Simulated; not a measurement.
**What BeCl2 (model cell, started as fluorite) distorts into**

Aim: this structure of BeCl2 (model cell, started as fluorite) is to be tested for unstable modes, and one is followed downhill.

Program: an electronic-structure code. Level of theory: DFT PBEsol, scalar-relativistic, plane waves, PAW; PAW set soft_1. Results are calculated unless marked as measured.

The structure was built from a prototype and need not be the compound's stable phase.

**1. Set-up**

The structure is cubic, space group Fm-3m (No. 225). Conventional cell: a = 5.921 Å, b = 5.921 Å, c = 5.921 Å, α = 90.00°, β = 90.00°, γ = 90.00°. Nearest to Be lie 8 Cl at 2.56 Å. Cl has 4 Be at 2.56 Å nearest. Farther neighbours and most contacts between anions are not listed.

**2. Response at finite wavevector**

The cell comes from relaxations at this level that are not shown. Stability and thermal properties need the whole zone. Linear response on a 4×4×4 q mesh gives force constants as far as a supercell of that size would, and the tensors from the zone-centre run are typed in so that the long-range dipole term is interpolated apart.

input.yaml reads:

```yaml
crystal:
  lattice:
    - [0.0, 2.960324773, 2.960324773]
    - [2.960324773, 0.0, 2.960324773]
    - [2.960324773, 2.960324773, 0.0]
  atoms:
    - { symbol: Be, position: [0.0, 0.0, 0.0] }
    - { symbol: Cl, position: [0.25, 0.25, 0.25] }
    - { symbol: Cl, position: [0.75, 0.75, 0.75] }
kpoints:
  mp_grid: { grid: [8, 8, 8] }
hamiltonian:
  xc: pbesol
  pseudopotentials: { kind: paw, paw: { folder: soft_1 }, xc_functional: pbe }
scf:
  occupations: { method: fixed }
output:
  eigenvalues: true
phonons:
  method: dfpt
  qmesh: [4, 4, 4]
  temperatures: { t_max: 1000, t_step: 50 }
  qpath:
    path:
      - [[0.0, 0.0, 0.0], [0.5, 0.0, 0.5], [0.625, 0.25, 0.625]]
      - [[0.375, 0.375, 0.75], [0.0, 0.0, 0.0], [0.5, 0.5, 0.5], [0.5, 0.25, 0.75], [0.5, 0.0, 0.5]]
    npoints: 10
  non_analytic_term:
    high_frequency_dielectric_tensor: [[4.5976, 0.0, 0.0], [0.0, 4.5976, 0.0], [0.0, 0.0, 4.5976]]
    born_effective_charges:
      - { species: Be, tensor: [[2.9149, 0.0, 0.0], [0.0, 2.9149, 0.0], [0.0, 0.0, 2.9149]] }
      - { species: Cl, tensor: [[-1.4575, 0.0, 0.0], [0.0, -1.4575, 0.0], [0.0, 0.0, -1.4575]] }
      - { species: Cl, tensor: [[-1.4575, 0.0, 0.0], [0.0, -1.4575, 0.0], [0.0, 0.0, -1.4575]] }
    source: "zone-centre run at this cell"
```

Run with:

```console
dft run input.yaml --threads 4 --pin off --max-ram 10240MiB --backend cpu --events-out ev --progress --plain --runs-dir out
```

Numbers of over 12 decimals in the logs are rounded to 6 here.

The log of the run:

```text
Warning: phonons: the dynamical matrix that this run interpolates holds no multipole term above the dipole-dipole one, and a site of this crystal is no centre of inversion, so its interpolated transverse optical and acoustic branches and sound speeds can stay off near Gamma, and the density of states and the thermodynamics with them. What a run solves at a wave vector of phonons.qpoints, Gamma apart, where the deck admits one, is free of this, and under fd what a larger phonons.supercell samples
Engine: dft, x86_64-unknown-linux-gnu
Pseudopotentials: kind: paw
Pseudopotential: Be, paw, valence charge 2, recommended cutoff 420 eV (normal), soft_1/Be.paw
Pseudopotential: Cl, paw, valence charge 7, recommended cutoff 420 eV (normal), soft_1/Cl.paw
Functional definition: PBEsol
  exchange = pbesol_x
  correlation = pbesol_c
Crystal: 3 atoms, lattice volume = 51.886 Å³
Basis set: ecut = 420 eV, 965 PW (Γ), exchange–correlation on 60×60×60 points (8 copies of the dense FFT grid, shifted against one another)
Bands: 12, of which v1, the nominal top of the filled ones, is band 8 counted from 1 (7 counted from 0)
Symmetry: 48 space group operations
k-points: 29 of 512
Non-local potential: Be, projectors of the file, l = 0: 2, l = 1: 2, l = 2: 1
Non-local potential: Cl, projectors of the file, l = 0: 2, l = 1: 2, l = 2: 1
PAW form: soft (Blöchl's): semilocal exchange-correlation on the pseudo side does not see the compensation charge
PAW frozen core: Be, regenerated for the run's functional, and the local potential with it (the file was generated under x = pbe(κ = 0.804, μ = 0.219515), c = pbe(β = 0.066725))
PAW frozen core: Cl, regenerated for the run's functional, and the local potential with it (the file was generated under x = pbe(κ = 0.804, μ = 0.219515), c = pbe(β = 0.066725))
PAW one-centre angular grid: Be, 110 points (default); XC on 64 Gauss nodes
PAW one-centre angular grid: Cl, 110 points (default); XC on 64 Gauss nodes
Initial density: superposition of atomic densities (chi_scale 0.1, normalization cell, long waves kept (reshape's long-wave potential 0.00 eV rms))
Initial wavefunctions: pseudopotential atomic-orbital guess
Functional: x = pbesol(κ = 0.804, μ = 0.123457), c = pbesol(β = 0.046)
SCF iter   1: F=—  HF=-2213.327184 eV  |F-HF|=—  |Δ(HF+E_count)|=         —  Δρ=2.76e-2  dr2=5.98e-1  ethr=3.10e-3  ⟨swp⟩=5.3  Hψ=2081  notcnv=0  defer=24
preconditioner: auto → none  [insulator: Δε(μ)=2.437 eV  Ē_g=11.608 eV  n_scr=14 (ndim 8)  ℏωp=20.6 eV  f_vac=0.003  ε∞_Penn≈4.2]
SCF iter   2: F=—  HF=-2213.160932 eV  |F-HF|=—  |Δ(HF+E_count)|=   1.66e-1  Δρ=1.17e-2  dr2=4.49e-2  ethr=3.10e-3  ⟨swp⟩=2.8  Hψ=854  notcnv=0  defer=43
SCF iter   3: F=—  HF=-2213.155064 eV  |F-HF|=—  |Δ(HF+E_count)|=   5.87e-3  Δρ=4.81e-3  dr2=7.97e-3  ethr=2.81e-4  ⟨swp⟩=2.9  Hψ=599  notcnv=0  defer=51
SCF iter   4: F=—  HF=-2213.155139 eV  |F-HF|=—  |Δ(HF+E_count)|=   7.48e-5  Δρ=9.87e-4  dr2=3.68e-4  ethr=4.98e-5  ⟨swp⟩=2.0  Hψ=417  notcnv=0  defer=51
SCF iter   5: F=—  HF=-2213.155217 eV  |F-HF|=—  |Δ(HF+E_count)|=   7.82e-5  Δρ=1.00e-4  dr2=2.47e-6  ethr=2.30e-6  ⟨swp⟩=3.0  Hψ=642  notcnv=0  defer=52
SCF iter   6: F=—  HF=-2213.155224 eV  |F-HF|=—  |Δ(HF+E_count)|=   7.37e-6  Δρ=2.53e-5  dr2=2.06e-7  ethr=1.55e-8  ⟨swp⟩=2.3  Hψ=553  notcnv=0
SCF iter   7: F=—  HF=-2213.155219 eV  |F-HF|=—  |Δ(HF+E_count)|=   5.70e-6  Δρ=8.63e-6  dr2=1.62e-8  ethr=1.29e-9  ⟨swp⟩=1.8  Hψ=483  notcnv=0
SCF iter   8: F=—  HF=-2213.155219 eV  |F-HF|=—  |Δ(HF+E_count)|=   4.23e-9  Δρ=2.98e-7  dr2=2.14e-11  ethr=1.01e-10  ⟨swp⟩=1.6  Hψ=451  notcnv=0
SCF iter   9: F=-2213.155219 eV  HF=-2213.155219 eV  |F-HF|=4.55e-13  |Δ(HF+E_count)|=  7.28e-11  Δρ=1.12e-7  dr2=2.90e-12  ethr=1.00e-12  ⟨swp⟩=7.5  Hψ=2118  notcnv=0
SCF 1 converged in 9 iterations: F = -2213.155219 eV  dr2 = 2.90e-12
  greatest PAW one-centre occupation: 0.909 electrons in one spin orbital (limit 2), on the Cl atom at site 2 (counted from 0), in its partial waves of l = 0
NSCF: frozen V_eff on 29 k-points
NSCF: frozen V_eff on 59 k-points
DFPT response loops at q = (0, 0, 0) (fractional): preconditioner auto → none (the input reference at scf.mixing.eps_inf says where Resta's filter doesn't serve); β = 0.50; Broyden in place of MSR1
NSCF: frozen V_eff on 576 k-points
DFPT response loops at q = (0, 0, 0.25) (fractional): mixed as the last ones told, above
NSCF: frozen V_eff on 300 k-points
DFPT response loops at q = (0, 0, -0.5) (fractional): preconditioner auto → Resta (q_TF=auto, 2.243 Å⁻¹)  ε∞=5.6 (no band partly filled); β = 1.00, the filter's whole step (`scf.mixing.beta` (0.50) is not read by the response loops at its default; to damp them type it under 1.00, their step now; it binds the ground state too); Broyden in place of MSR1
NSCF: frozen V_eff on 328 k-points
DFPT response loops at q = (0, 0.25, 0.25) (fractional): preconditioner auto → none (the input reference at scf.mixing.eps_inf says where Resta's filter doesn't serve); β = 0.50; Broyden in place of MSR1
NSCF: frozen V_eff on 1024 k-points
DFPT response loops at q = (0, 0.25, -0.5) (fractional): preconditioner auto → Resta (q_TF=auto, 2.243 Å⁻¹)  ε∞=5.6 (no band partly filled); β = 1.00, the filter's whole step (`scf.mixing.beta` (0.50) is not read by the response loops at its default; to damp them type it under 1.00, their step now; it binds the ground state too); Broyden in place of MSR1
NSCF: frozen V_eff on 576 k-points
DFPT response loops at q = (0, 0.25, -0.25) (fractional): mixed as the last ones told, above
NSCF: frozen V_eff on 190 k-points
DFPT response loops at q = (0, -0.5, -0.5) (fractional): mixed as the last ones told, above
NSCF: frozen V_eff on 328 k-points
DFPT response loops at q = (0.25, -0.5, -0.25) (fractional): mixed as the last ones told, above
SCF converged after 9 iterations
Free energy (F): -2213.155219 eV
Harris-Foulkes:  -2213.155219 eV  (|F-HF|=4.55e-13)
Internal energy: -2213.155219 eV  (E = F + TS)
E sigma→0 (E₀):  -2213.155219 eV
Fermi energy:    5.029420 eV
--- Per-component energies (eV) ---
  E_band       = -17.191855
  E_kinetic    = 322.571150
  E_local      = -408.778625  (includes V_loc(G=0)·N_el)
  E_nonlocal   = 66.370954
  E_hartree    = 130.555463
  E_xc         = -231.725889
  E_vxc        = -251.308996  (∫ρ·V_xc dr)
  E_paw        = -1339.142650  (= ΣΔE_a)
  E_vpaw       = -7.157497  (= ΣTr[D̂ρ^β])
  E_aug_tail   = 0.000248  (compensation charges beyond the density's cutoff)
  E_ewald      = -753.172265
  E_core_change = 0.166396  (= ΣΔE_core)
  E_smearing   = -0.000000  (= −TS)
  E_closure    = -0.000000  (closes the sum)
  Σ components = -2213.155219   (vs F -2213.155219, Δ=0.00e0)
--- Band table (eV; the first three rows and the last of 29) ---
  k-point 0: bands = [... 4 lower, 1.1868, 3.4621, 3.4621, 3.4621, 6.9798, 8.4281, 8.4281, 8.4281]
  k-point 1: bands = [... 4 lower, 1.1977, 3.0875, 3.2820, 3.2820, 7.5430, 8.6726, 8.6726, 8.6805]
  k-point 2: bands = [... 4 lower, 1.2542, 2.4016, 2.8438, 2.8438, 8.3687, 9.3563, 9.3563, 9.7560]
  k-point 28: bands = [... 4 lower, 1.7273, 1.7273, 4.6729, 4.7847, 8.2719, 10.2668, 11.3863, 11.3863]
--- Phonons (Γ-DFPT): 2 representative perturbations + reference (Σ response iterations 6) ---
  ASR residual: 8.246e-5 → 0.000e0 eV/Å²; symmetrization residual: 1.242e-7 eV/Å²
  ASR residual per site (eV/Å²): 7.22e-5 8.25e-5 8.25e-5
  Γ frequencies (cm⁻¹): -291.76 -291.76 -291.76 0.00 0.00 0.00 219.28 219.28 219.28
--- Phonons (arbitrary-q DFPT): 8 irreducible q on the 4×4×4 mesh ---
  q = [0.0000, 0.0000, 0.0000] (star 1, of the zone-centre solve; hermiticity 6.60e-8, symmetrization 1.50e-13): -291.76 -291.76 -291.76 -0.00 0.00 0.00 219.28 219.28 219.28
  q = [0.0000, 0.0000, 0.2500] (star 8, 2 solved perturbations on 288 of 512 k-point pairs; hermiticity 6.16e-8, symmetrization 2.72e-13): -310.46 -310.46 -123.29 107.46 107.46 195.14 216.82 216.82 320.77
  q = [0.0000, 0.0000, -0.5000] (star 4, 2 solved perturbations on 150 of 512 k-point pairs; hermiticity 5.41e-8, symmetrization 3.50e-13): -326.71 -326.71 -221.96 166.56 166.56 193.12 200.97 200.97 292.03
  q = [0.0000, 0.2500, 0.2500] (star 6, 4 solved perturbations in 528 linear systems a pass and spin channel, the states on 164 of 512 k-point pairs; hermiticity 1.64e-7, symmetrization 2.07e-14): -323.62 -323.62 -131.08 -131.08 -54.13 227.84 263.30 263.30 381.90
  q = [0.0000, 0.2500, -0.5000] (star 24, 4 solved perturbations in 1600 linear systems a pass and spin channel, the states on 512 of 512 k-point pairs; hermiticity 4.53e-8, symmetrization 1.13e-13): -330.11 -308.21 -209.68 -170.25 -118.27 236.56 264.21 273.74 301.52
  q = [0.0000, 0.2500, -0.2500] (star 12, 4 solved perturbations in 904 linear systems a pass and spin channel, the states on 288 of 512 k-point pairs; hermiticity 4.41e-8, symmetrization 1.43e-13): -316.68 -311.32 -182.46 -140.36 112.48 198.19 220.13 246.90 303.59
  q = [0.0000, -0.5000, -0.5000] (star 3, 4 solved perturbations in 308 linear systems a pass and spin channel, the states on 95 of 512 k-point pairs; hermiticity 5.66e-8, symmetrization 7.10e-14): -333.81 -333.81 -271.46 -197.88 -197.88 286.23 286.23 311.55 383.43
  q = [0.2500, -0.5000, -0.2500] (star 6, 4 solved perturbations in 502 linear systems a pass and spin channel, the states on 164 of 512 k-point pairs; hermiticity 7.99e-8, symmetrization 4.95e-14): -328.64 -236.04 -228.92 -225.76 -225.76 237.15 237.15 295.52 305.48
  sum rule: each row above includes the acoustic sum rule's correction from the zone centre's row sums; it moved no ω² by more than (1.48 cm⁻¹)²
  mesh force constants: q→R imaginary residual 1.98e-17; ASR residual 8.246e-5 → 0.000e0 eV/Å²; symmetrization residual 6.661e-15 eV/Å²
  interpolated dispersion: 63 rows × 9 modes
  density of states and harmonic sums: on the 20×20×20 q-mesh, interpolated from the force constants of a 4×4×4 supercell (with the dipole–dipole term of supplied tensors)
  largest difference from the sums on the solved wave vectors: F 2.28e-2 eV, S 2.85e-5 and C_V 7.93e-6 eV/K
  zero-point energy: 0.068550 eV/cell   skipped modes (ω ≤ 0): 1105, of them read as no rigid motion or as one in doubt: 1102 (4.387e0 modes/cell left out, lowest -333.96 cm⁻¹)   left out of the sums: 4.87e-1 of the cell's modes: C_V's classical limit lies that fraction below 3 k_B per atom; for a crystal, a wire or a layer, F and S can be off by more, and a phonons.interpolated_qmesh denser along its periods is the remedy for the sampling
```

It took 41 s on 4 threads of Intel Xeon Platinum 8488C (Sapphire Rapids), shared host; peak memory 1.1 GiB.

This step gave:

```yaml
gap_on_the_k_mesh: 1.900 eV
volume_per_atom: 17.30 Å³
sum_rule_residual_before_enforcement: 8.25e-5 eV/Å²
lowest_frequency_on_the_path: -334.0 cm⁻¹
point_group: m-3m
highest_frequency_on_the_path_or_at_a_solved_wavevector: 383.4 cm⁻¹
highest_optical_mode_at_the_zone_centre_no_lo_to_term: 219.3 cm⁻¹
lowest_optical_zone_centre_mode: -291.8 cm⁻¹
lowest_mode_on_the_q_mesh_acoustic_modes_at_gamma_apart: -333.8 cm⁻¹
```

Frequencies (cm⁻¹) solved at each irreducible wavevector; negative means imaginary. Frequencies by wavevector, by row:

```csv
q in reciprocal lattice units,star,mode 1,mode 2,mode 3,mode 4,mode 5,mode 6,mode 7,mode 8,mode 9
0 0 0,1,-291.8,-291.8,-291.8,0,0,0,219.3,219.3,219.3
0 0 0.25,8,-310.5,-310.5,-123.3,107.5,107.5,195.1,216.8,216.8,320.8
0 0 -0.5,4,-326.7,-326.7,-222,166.6,166.6,193.1,201,201,292
0 0.25 0.25,6,-323.6,-323.6,-131.1,-131.1,-54.1,227.8,263.3,263.3,381.9
0 0.25 -0.5,24,-330.1,-308.2,-209.7,-170.2,-118.3,236.6,264.2,273.7,301.5
0 0.25 -0.25,12,-316.7,-311.3,-182.5,-140.4,112.5,198.2,220.1,246.9,303.6
0 -0.5 -0.5,3,-333.8,-333.8,-271.5,-197.9,-197.9,286.2,286.2,311.6,383.4
0.25 -0.5 -0.25,6,-328.6,-236,-228.9,-225.8,-225.8,237.2,237.2,295.5,305.5
```

Interpolated from a 4×4×4 q mesh, with the LO-TO term (at Γ the limit along the path; where Γ stands inside the path, tables give the limit on arrival). The phonon branches at the labelled points (cm⁻¹):

```csv
point,branch 1,branch 2,branch 3,branch 4,branch 5,branch 6,branch 7,branch 8,branch 9
Γ,-292,-292,0,0,0,219,219,219,366
halfway,-324,-324,-131,-131,-54,228,263,263,382
X,-334,-334,-272,-198,-198,286,286,312,383
halfway,-334,-321,-265,-201,-185,282,283,311,344
U,-333,-284,-248,-228,-147,262,270,274,308
jump to K,-333,-284,-248,-228,-147,262,270,274,308
halfway,-327,-299,-142,-36,166,180,203,236,318
Γ,-292,-292,0,0,0,219,219,219,366
halfway,-310,-310,-123,108,108,195,217,217,321
L,-327,-327,-222,167,167,193,201,201,292
halfway,-329,-298,-238,-114,-103,209,237,271,295
W,-329,-236,-229,-226,-226,237,237,296,306
halfway,-333,-307,-259,-207,-177,267,290,310,311
X,-334,-334,-272,-198,-198,286,286,312,383
```

The phonon branches as a text plot (rows in cm⁻¹):

```
    368 |**************             ******                     **
    339 |              *         ***      **                  *
    309 |         ***************           ****      ***********
    279 |       ************                    *********   *****
    249 |   *****         *******                   **********
    219 |***   *           ***** ***************  *******
    189 |  * **              *******       ***********
    159 |   *                   **             ****
    129 |    **                *  **         **    *
     99 |  *                 **            **       *
     70 | *                         *     *
     40 |                        *****   *
     10 |*                           ****
    -20 | *                 *        *  *
    -50 |  *   *                *   *    **          *
    -80 |   *                     **       *
   -110 |    **            *   * *          *         *
   -140 |      **         *     *                      *
   -170 |        *      **   ***             **         *   ***
   -199 |        ********   ***                *         * * ****
   -229 |         **     ***                    *************
   -259 |           ********                            *  ******
   -289 |**              ** *   ***********           **    **
   -319 |  **************************      **********************
         Γ           X  U|K            Γ         L        W     X
```

Symmetry leaves 8 wavevectors to solve. The lowest mode among them, the acoustic zeros apart, lies at q = (0, -0.5, -0.5) and is imaginary, 333.8i cm⁻¹, so the energy falls along it.

**3. The mode frozen in, largest atomic shift 0 Å**

The mode followed lies at q = (0, -0.5, -0.5) with frequency 333.8i cm⁻¹ and is 2-fold degenerate, the softest among the wavevectors solved. At small amplitude the distorted cell has space group no. 11 by a symmetry search on the positions. The undistorted cell that holds it gives the zero of energy on the same k mesh.

System of this step: BeCl2 (model cell, started as fluorite). The structure is cubic, space group Fm-3m (No. 225). The conventional cell has a = 5.921 Å, b = 5.921 Å, c = 5.921 Å, α = 90.00°, β = 90.00°, γ = 90.00°. Nearest to Be lie 8 Cl at 2.56 Å. Nearest to Cl lie 4 Be at 2.56 Å. Farther neighbours and most contacts between anions are not listed.

input.yaml reads:

```yaml
crystal:
  lattice:
    - [0.0, -2.960324773, -2.960324773]
    - [0.0, 2.960324773, -2.960324773]
    - [5.920649546, 0.0, 0.0]
  atoms:
    - { symbol: Be, position: [0.5, 0.5, 0.5] }
    - { symbol: Be, position: [0.0, 0.0, 0.0] }
    - { symbol: Cl, position: [0.0, 0.5, 0.75] }
    - { symbol: Cl, position: [0.5, 0.0, 0.25] }
    - { symbol: Cl, position: [0.0, 0.5, 0.25] }
    - { symbol: Cl, position: [0.5, 0.0, 0.75] }
kpoints:
  mp_grid: { grid: [6, 6, 4] }
hamiltonian:
  xc: pbesol
  pseudopotentials: { kind: paw, paw: { folder: soft_1 }, xc_functional: pbe }
scf:
  occupations: { method: gaussian, width: 0.02 }
output:
  forces: true
  stress: true
  eigenvalues: true
```

The log of the run:

```text
[...]
Crystal: 6 atoms, lattice volume = 103.771 Å³
Basis set: ecut = 420 eV, 1963 PW (Γ), exchange–correlation on 60×60×80 points (8 copies of the dense FFT grid, shifted against one another)
Bands: 22, of which v1, the nominal top of the filled ones, is band 16 counted from 1 (15 counted from 0)
Symmetry: 32 space group operations
[...]
k-points: 30 of 144
[...]
k-point 0: bands = [... 12 lower, 3.4624, 4.4561, 4.4561, 5.0298, 6.9294, 6.9798, 8.4280, 8.4281, ... 1 higher]
  k-point 1: bands = [... 12 lower, 3.6256, 4.3104, 4.3104, 4.3207, 7.0693, 7.5200, 8.3035, 8.9873, ... 1 higher]
  k-point 2: bands = [... 12 lower, 3.9721, 3.9721, 3.9721, 3.9721, 7.4310, 7.4310, 8.8214, 8.8214, ... 1 higher]
  k-point 29: bands = [... 12 lower, 4.6732, 4.6732, 4.7850, 4.7850, 8.2719, 8.2719, 10.2668, 10.2668, ... 1 higher]
[key lines of the parts left out:]
SCF converged after 7 iterations
Free energy (F): -4426.309328 eV
Fermi energy:    5.979582 eV
P = ⅓ Tr σ = -0.0046 GPa (-0.046 kbar)
```

Run time: 1.1 s. Hardware: 4 threads; peak memory 0.52 GiB.

Numbers from this step:

- pressure: -0.004605 GPa
- energy from the undistorted cell: 0 meV/atom

At this level the gap is 1.90 eV on the k-mesh of the self-consistent run, which can miss the band edges.

**4. The mode frozen in, largest atomic shift 0.6 Å**

The atoms are moved along the unstable eigenvector, the largest shift by 0.6 Å, with the cell fixed.

input.yaml, the sections that differ from step 3:

```yaml
crystal:
  lattice:
    - [0.0, -2.960324773, -2.960324773]
    - [0.0, 2.960324773, -2.960324773]
    - [5.920649546, 0.0, 0.0]
  atoms:
    - { symbol: Be, position: [0.638518823, 0.463227442, 0.5] }
    - { symbol: Be, position: [-0.138518823, 0.036772558, 0.0] }
    - { symbol: Cl, position: [-0.0102985809, 0.4972660383, 0.75] }
    - { symbol: Cl, position: [0.5102985809, 0.0027339617, 0.25] }
    - { symbol: Cl, position: [-0.0102985809, 0.4972660383, 0.25] }
    - { symbol: Cl, position: [0.5102985809, 0.0027339617, 0.75] }
# kpoints, hamiltonian, scf, output: as in step 3
```

The log of the run:

```text
[...]
Crystal: 6 atoms, lattice volume = 103.771 Å³
Basis set: ecut = 420 eV, 1963 PW (Γ), exchange–correlation on 60×60×80 points (8 copies of the dense FFT grid, shifted against one another)
Bands: 22, of which v1, the nominal top of the filled ones, is band 16 counted from 1 (15 counted from 0)
Symmetry: 4 space group operations
[...]
k-points: 60 of 144
[...]
k-point 0: bands = [... 12 lower, 3.6436, 4.3224, 4.4223, 4.6834, 6.7401, 7.2204, 8.1442, 9.4369, ... 1 higher]
  k-point 1: bands = [... 12 lower, 3.7378, 3.9422, 4.0492, 4.2886, 6.9478, 7.5176, 8.7350, 9.2353, ... 1 higher]
  k-point 2: bands = [... 12 lower, 3.7282, 3.7282, 4.0102, 4.0102, 7.3727, 7.3727, 9.4824, 9.4824, ... 1 higher]
  k-point 59: bands = [... 12 lower, 4.4639, 4.4639, 4.6165, 4.6165, 8.3602, 8.3602, 9.8294, 9.8294, ... 1 higher]
[key lines of the parts left out:]
SCF converged after 8 iterations
Free energy (F): -4427.306796 eV
Fermi energy:    5.860256 eV
P = ⅓ Tr σ = 4.7230 GPa (47.230 kbar)
```

The job ended after 2 s (4 threads; peak memory 0.55 GiB; 6.8 s of CPU time).

This step gave:

- pressure: 4.723 GPa
- gap on the k-mesh: 1.760 eV
- energy from the undistorted cell: -166.2 meV/atom

The energy, extrapolated to zero smearing, is -166.25 meV/atom against the undistorted cell.

The run ends at a pressure of 4.72 GPa, with forces up to 1.1 eV/Å.

(Part 1 of 3 ends here.)

[Logs are printed without paths, hosts, clocks, repeated set-up lines and the standing remarks that a program may print on its own settings, such as how far it seeks lower states.]

[Hosts, paths, dates, database ids (printed as entryN), source tags and the programs' standing remarks are cut or masked in the printed files.]
